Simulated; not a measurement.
Computed results, one entry a study.

**Phonons of W(100) film of 4 layers**

The cell holds 4 atoms: 4 W. Cell: a = 3.077 Å, b = 3.077 Å, c = 33.280 Å, α = 90.0°, β = 90.0°, γ = 90.0°. It derives from W. Vacuum lies along c.

```
method                                              : DFT PBEsol, scalar-relativistic, plane waves, PAW
program                                             : unnamed code
settings of one run                                 : cutoff 420 eV, 8×8×1 k-mesh, Methfessel-Paxton occupations, smearing width 0.2 eV, 2×2×1 q-mesh
cost                                                : 6 runs, 8.3 min in all on 4 threads of Arm Neoverse V1, shared host (the runs of this entry)
notes                                               : Values taken over the cell’s volume include its vacuum. The program’s warnings: symmetry narrowed by fft grid and vibrations at or below zero. No spin–orbit coupling, which matters for W. The structure is a hand-built model. The structure was built by hand as an ordered model, and its stability against other phases was not tested.
phonon run of the rows without a label of their own : PBEsol, q 2×2×1, k 8×8×1
softest mode on the q mesh                          : -107 cm⁻¹ at q = (0.5, 0.5, 0)
highest frequency, solved or plainly interpolated   : 207 cm⁻¹
```

The lattice is dynamically unstable at this level: a mode at q = (0.5, 0.5, 0) is imaginary, 107i cm⁻¹, so no harmonic coupling constant or resistivity is defined for this structure. These meshes are coarse, and single modes of a metal can move by tens of cm⁻¹ with the k mesh. Spin–orbit coupling, left out here, matters for W.

[Logs are printed without paths, hosts, clocks, repeated set-up lines and the standing remarks that a program may print on its own settings, such as how far it seeks lower states.]

[Hosts, paths, dates, database ids (printed as entryN), source tags and the programs' standing remarks are cut or masked in the printed files.]
